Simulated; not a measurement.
# Calculated records

```cif
data_bec2
_symmetry_space_group_name_H-M 'I4/mmm'
_symmetry_Int_Tables_number 139
_cell_length_a 3.6586
_cell_length_b 3.6586
_cell_length_c 4.6397
_cell_angle_alpha 90.000
_cell_angle_beta 90.000
_cell_angle_gamma 90.000
_cell_volume 62.11
loop_
_atom_site_label
_atom_site_type_symbol
_atom_site_symmetry_multiplicity
_atom_site_Wyckoff_symbol
_atom_site_fract_x
_atom_site_fract_y
_atom_site_fract_z
_atom_site_occupancy
Be1 Be 2 a 0.00000 0.00000 0.00000 1
C1 C 4 e 0.00000 0.00000 0.63445 1
_calc_subject 'BeC2 (built on the sites of a database entry of BaC2): phonons and vibrational spectra'
_calc_method 'DFT PBE+D4, scalar-relativistic, plane waves, PAW'
_calc_program 'unnamed code'
_calc_settings_of_one_run 'cutoff 420 eV, 12×12×12 k-mesh, 4×4×4 q-mesh, fixed occupations'
_calc_cost '2 runs, 4.8 min in all on 4 threads of Arm Neoverse V1, shared host (the runs of this entry)'
_calc_notes 'The structure was built from a prototype and need not be the compound’s stable phase. The program’s warnings: phonon interpolation lacks quadrupole term and vibrations at or below zero. The program warns that the interpolation holds no quadrupole term, so branches close to Γ can be off in this crystal. In the phonons the program treats the change of the C6 weights of the dispersion term with coordination only in part. The starting cell was built on a prototype and not taken from a measurement, so the phase need not exist. These are harmonic frequencies at zero temperature: anharmonic shifts, linewidths and thermal expansion are left out.'
_calc_space_group_within_0p01_a 'I4/mmm'
_calc_volume_per_atom '10.4 Å³'
_calc_gap_on_the_k_mesh '2.40 eV'
_calc_highest_optical_mode_at_the_zone_centre_no_lo_to_term '1979 cm⁻¹'
_calc_top_of_the_zone_centre_spectrum_with_the_field '1979 cm⁻¹'
_calc_lowest_optical_zone_centre_mode '-390 cm⁻¹'
_calc_mean_high_frequency_dielectric_constant '6.31'
_calc_largest_born_charge_third_of_the_trace '2.42 e'
_calc_lowest_mode_on_the_q_mesh_acoustic_modes_at_gamma_apart '-406 cm⁻¹'
_calc_highest_frequency_on_the_path_or_at_a_solved_wavevector '2026 cm⁻¹'
_calc_imaginary_modes_on_the_4x4x4_q_mesh 'yes'
```

[Logs are printed without paths, hosts, clocks, repeated set-up lines and the standing remarks that a program may print on its own settings, such as how far it seeks lower states.]

[Hosts, paths, dates, database ids (printed as entryN), source tags and the programs' standing remarks are cut or masked in the printed files.]
